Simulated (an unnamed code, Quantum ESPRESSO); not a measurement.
# Biaxial stiffness, residual stress and cubic elastic term of an arsenene monolayer from four total energies

An arsenene sheet grown on a substrate or pressed into a heterostructure has to take up a lattice mismatch, and I want to know what that costs in energy. I have total energies at four equal biaxial strains. From them I want the in-plane stiffness, the stress left in the starting cell and the first departure from Hooke's law. A fifth run, at −3 %, stays out of the fit, so that I can predict its energy with and without the cubic term.

| quantity | symbol | value | unit | origin |
| --- | --- | --- | --- | --- |
| area of the unstrained cell | $A$ | 11.27 | Å² | computed [1] |
| strain step | $h$ | 1.5 | % | setting of the series |
| strain of the outer fitted row | $\epsilon_4$ | 3 | % | setting of the series |
| strain of the withheld run | $\epsilon^*$ | −3 | % | setting of the series |
| energy of the cell at −1.5 % less that at zero strain | $E_-$ | 15.23 | meV | computed [2] |
| energy of the cell at 1.5 % less that at zero strain | $E_+$ | 7.45 | meV | computed [2] |
| energy of the cell at 3 % less that at zero strain | $E_4$ | 35.02 | meV | computed [2] |

[1] Computed: unnamed code, plane-wave DFT, PBE, unnamed-code PAW.

[2] Computed: Quantum ESPRESSO 7.5, plane-wave DFT, PBE, GBRV ultrasoft pseudopotentials.

Constants: $e$ = 1.6022×10⁻¹⁹ C.

## The law, and what is held fixed

For equal strains $\epsilon$ along both in-plane axes, the elastic energy per area is

$$u=\tfrac12C_{11}\epsilon^2+C_{12}\epsilon^2+\tfrac12C_{22}\epsilon^2=K\epsilon^2,\qquad K=C_{11}+C_{12},$$

since $C_{22}=C_{11}$ in a hexagonal sheet. The cell was relaxed with one code and its PAW data, while the energies come from another code with ultrasoft pseudopotentials. I therefore can't assume that zero strain is the minimum, and I keep a linear term. I also keep a cubic one, because bonds soften when stretched and stiffen when compressed:

$$\Delta E=a\epsilon+b\epsilon^2+c\epsilon^3,\qquad Y=\frac{\Delta E}{\epsilon}=a+b\epsilon+c\epsilon^2 .$$

I stop at third order because four energies, one of them the zero, fix just three coefficients.

The atoms keep their heights in every run. A free buckled sheet would thin under tension and thicken under compression, lowering its energy, so my $K$ is a clamped stiffness and an upper bound to the relaxed one.

## Coefficients

I keep strains in per cent and energies in meV per cell. Dividing each energy by its strain gives

$$Y_-=\frac{15.23}{-1.500}=-10.15,\quad Y_+=\frac{7.45}{1.500}=4.967,\quad Y_4=\frac{35.02}{3.000}=11.67\ \text{meV per \%}.$$

Between $\pm h$ the cubic term cancels from the slope of $Y$ but stays in its mean, which is $a_2=a+ch^2$:

$$b=\frac{4.967+10.15}{2\times1.500}=5.039\ \text{meV per \%}^2,$$

$$a_2=\frac{4.967-10.15}{2}=-2.592\ \text{meV per \%}.$$

The outer row then gives the curvature of $Y$:

$$c=\frac{Y_4-a_2-b\epsilon_4}{\epsilon_4^2-h^2}=\frac{11.67+2.592-5.039\times3.000}{3.000^2-1.500^2}=\frac{-0.8550}{6.750}=-0.127\ \text{meV per \%}^3,$$

$$a=a_2-ch^2=-2.592+0.127\times1.500^2=-2.306\ \text{meV per \%}.$$

## Stiffness, stress and third order

One strain of 1 % is $10^{-2}$, so $b$ takes a factor $10^4$ on the way to pure strain:

$$K=\frac bA=\frac{5.039\times10^{-3}\times10^4\ \text{eV}}{11.27\ \text{Å}^2}\times1.6022\times10^{-19}\ \frac{\text{J}}{\text{eV}}\times10^{20}\ \frac{\text{Å}^2}{\text{m}^2}=71.64\ \text{N/m}.$$

I leave it in N/m; a value in GPa would need a conventional thickness.

The cubic term hardly shifts a minimum that lies so close to zero strain, so I locate the minimum from $a$ and $b$ alone:

$$\epsilon_0=-\frac{a}{2b}=\frac{2.306}{2\times5.039}=0.23\ \%.$$

Two axes do work under a biaxial stress $\sigma$, so $du=2\sigma\,d\epsilon$ and at zero strain

$$\sigma_0=\frac{a}{2A}=-K\epsilon_0\approx-0.16\ \text{N/m}.$$

The starting cell is slightly compressed. This stress belongs to the pairing of two calculations; a free sheet at its own minimum has none.

For the third order, with $\epsilon$ now a pure number,

$$\frac{100c}{b}=\frac{100\times(-0.127)}{5.039}=-2.52,\qquad \Delta E-a\epsilon=AK\epsilon^2(1-2.52\,\epsilon),$$

where $a$ is likewise taken per unit strain. The third-order constant in linear strain is thus $-2.52\,K$. Part of it is geometry: with the finite strain $\eta=\epsilon+\epsilon^2/2$, the harmonic $K\eta^2$ already contains $+K\epsilon^3$, so the material's own cubic term in $\eta$ is about $-3.5\,K$.

## The withheld strain

The parabola through the three middle rows uses $a_2$; the cubic law uses $a$:

$$E^*_2=(-2.592)(-3.000)+5.039\times(-3.000)^2=53.13\ \text{meV},$$

$$E^*_3=(-2.306)(-3.000)+5.039\times(-3.000)^2+(-0.127)(-3.000)^3$$

$$\phantom{E^*_3}=6.918+45.35+3.429=55.70\ \text{meV}.$$

| step | symbol | value | unit |
| --- | --- | --- | --- |
| Y at −h | $Y_-$ | −10.15 | meV per % |
| Y at +h | $Y_+$ | 4.967 | meV per % |
| Y at the outer row | $Y_4$ | 11.67 | meV per % |
| harmonic coefficient | $b$ | 5.039 | meV per %² |
| linear coefficient of the parabola through the three middle rows | $a_2$ | −2.592 | meV per % |
| cubic coefficient | $c$ | −0.127 | meV per %³ |
| linear coefficient with the cubic term | $a$ | −2.306 | meV per % |
| biaxial stiffness | $K$ | 71.64 | N/m |
| strain of least energy | $\epsilon_0$ | 0.23 | % |
| third-order constant over the stiffness | $100c/b$ | −2.52 | – |
| predicted energy, parabola | $E^*_{2}$ | 53.13 | meV |
| predicted energy, cubic | $E^*_{3}$ | 55.70 | meV |

| quantity | model | reference value | unit | model less reference |
| --- | --- | --- | --- | --- |
| energy at −3 %, cubic law | 55.70 | 56.02 (a) | meV | −0.32 (−0.6 %) |
| energy at −3 %, parabola | 53.13 | 56.02 (a) | meV | −2.9 (−5.2 %) |

(a) Full calculation of the withheld strain, by Quantum ESPRESSO 7.5, plane-wave DFT, PBE, GBRV ultrasoft pseudopotentials.

## Reading the two misses

The reference is a run of the same kind as the fitted ones, with the heights held too, so it tests the polynomial and not PBE or the clamping. The parabola falls 2.9 meV short, as a negative $c$ demands on the compressed side. The cubic law recovers 2.57 meV of that.

For the remaining 0.32 meV I look at the next order. The fourth difference of a cubic vanishes, so on five equally spaced strains my prediction is simply

$$E^*_3=4(E_-+E_+)-E_4 .$$

A term $d\epsilon^4$ makes that difference $(16-4-4+16)\,dh^4=24\,dh^4$, and the prediction misses by $-24\,dh^4$. The miss asks for a positive $d$ of about 0.003 meV per %⁴. At 3 % the harmonic, cubic and quartic terms would then be roughly 45, 3.4 and 0.2 meV, each a similar fraction of the one before. That regular decrease is my argument for the quartic term as the cause; rounding of the tabulated energies reaches only about 0.05 meV.

The same $d$ disturbs $c$. It adds $8dh^3$ to $Y_4$, of which the shifted $b$ takes up $2dh^3$; the rest, divided by $3h^2$, puts $2dh$ into $c$. The true cubic coefficient is therefore some 6 % more negative than mine, while $b$ changes by only about 0.1 %.

The law is good for a few per cent of strain. Far out in tension its negative cubic term would lower the energy without limit. In compression a free-standing sheet ripples out of plane instead of storing the energy I predict, so the −3 % value applies to a sheet held flat.

## Which input limits the accuracy

For the predicted energy it is the pair $E_\pm$: an error in either enters fourfold, that in $E_4$ only once.

For the stiffness it is the lattice constant at which I take the curvature. Moving the reference cell by a strain $\delta$ changes $b$ to $b+3c\delta$; the rescaling of strain and of area cancel in $K$. The shift to this calculation's own minimum lowers $K$ by about 2 %. PBE lattice constants are usually good to about 1 %, and a cell 1 % shorter would raise the clamped $K$ by about 8 %, far more than any error of the fit.

Measured cost of this study's runs, whether or not they are used above (PBE, As, k-mesh 12×12×1), on shared hosts:

| program | run | atoms | cutoff | hardware | wall time |
| --- | --- | --- | --- | --- | --- |
| unnamed code | cell relaxation | 2 | 420 eV | 2 threads of Arm Neoverse V2 | 8.1 s |
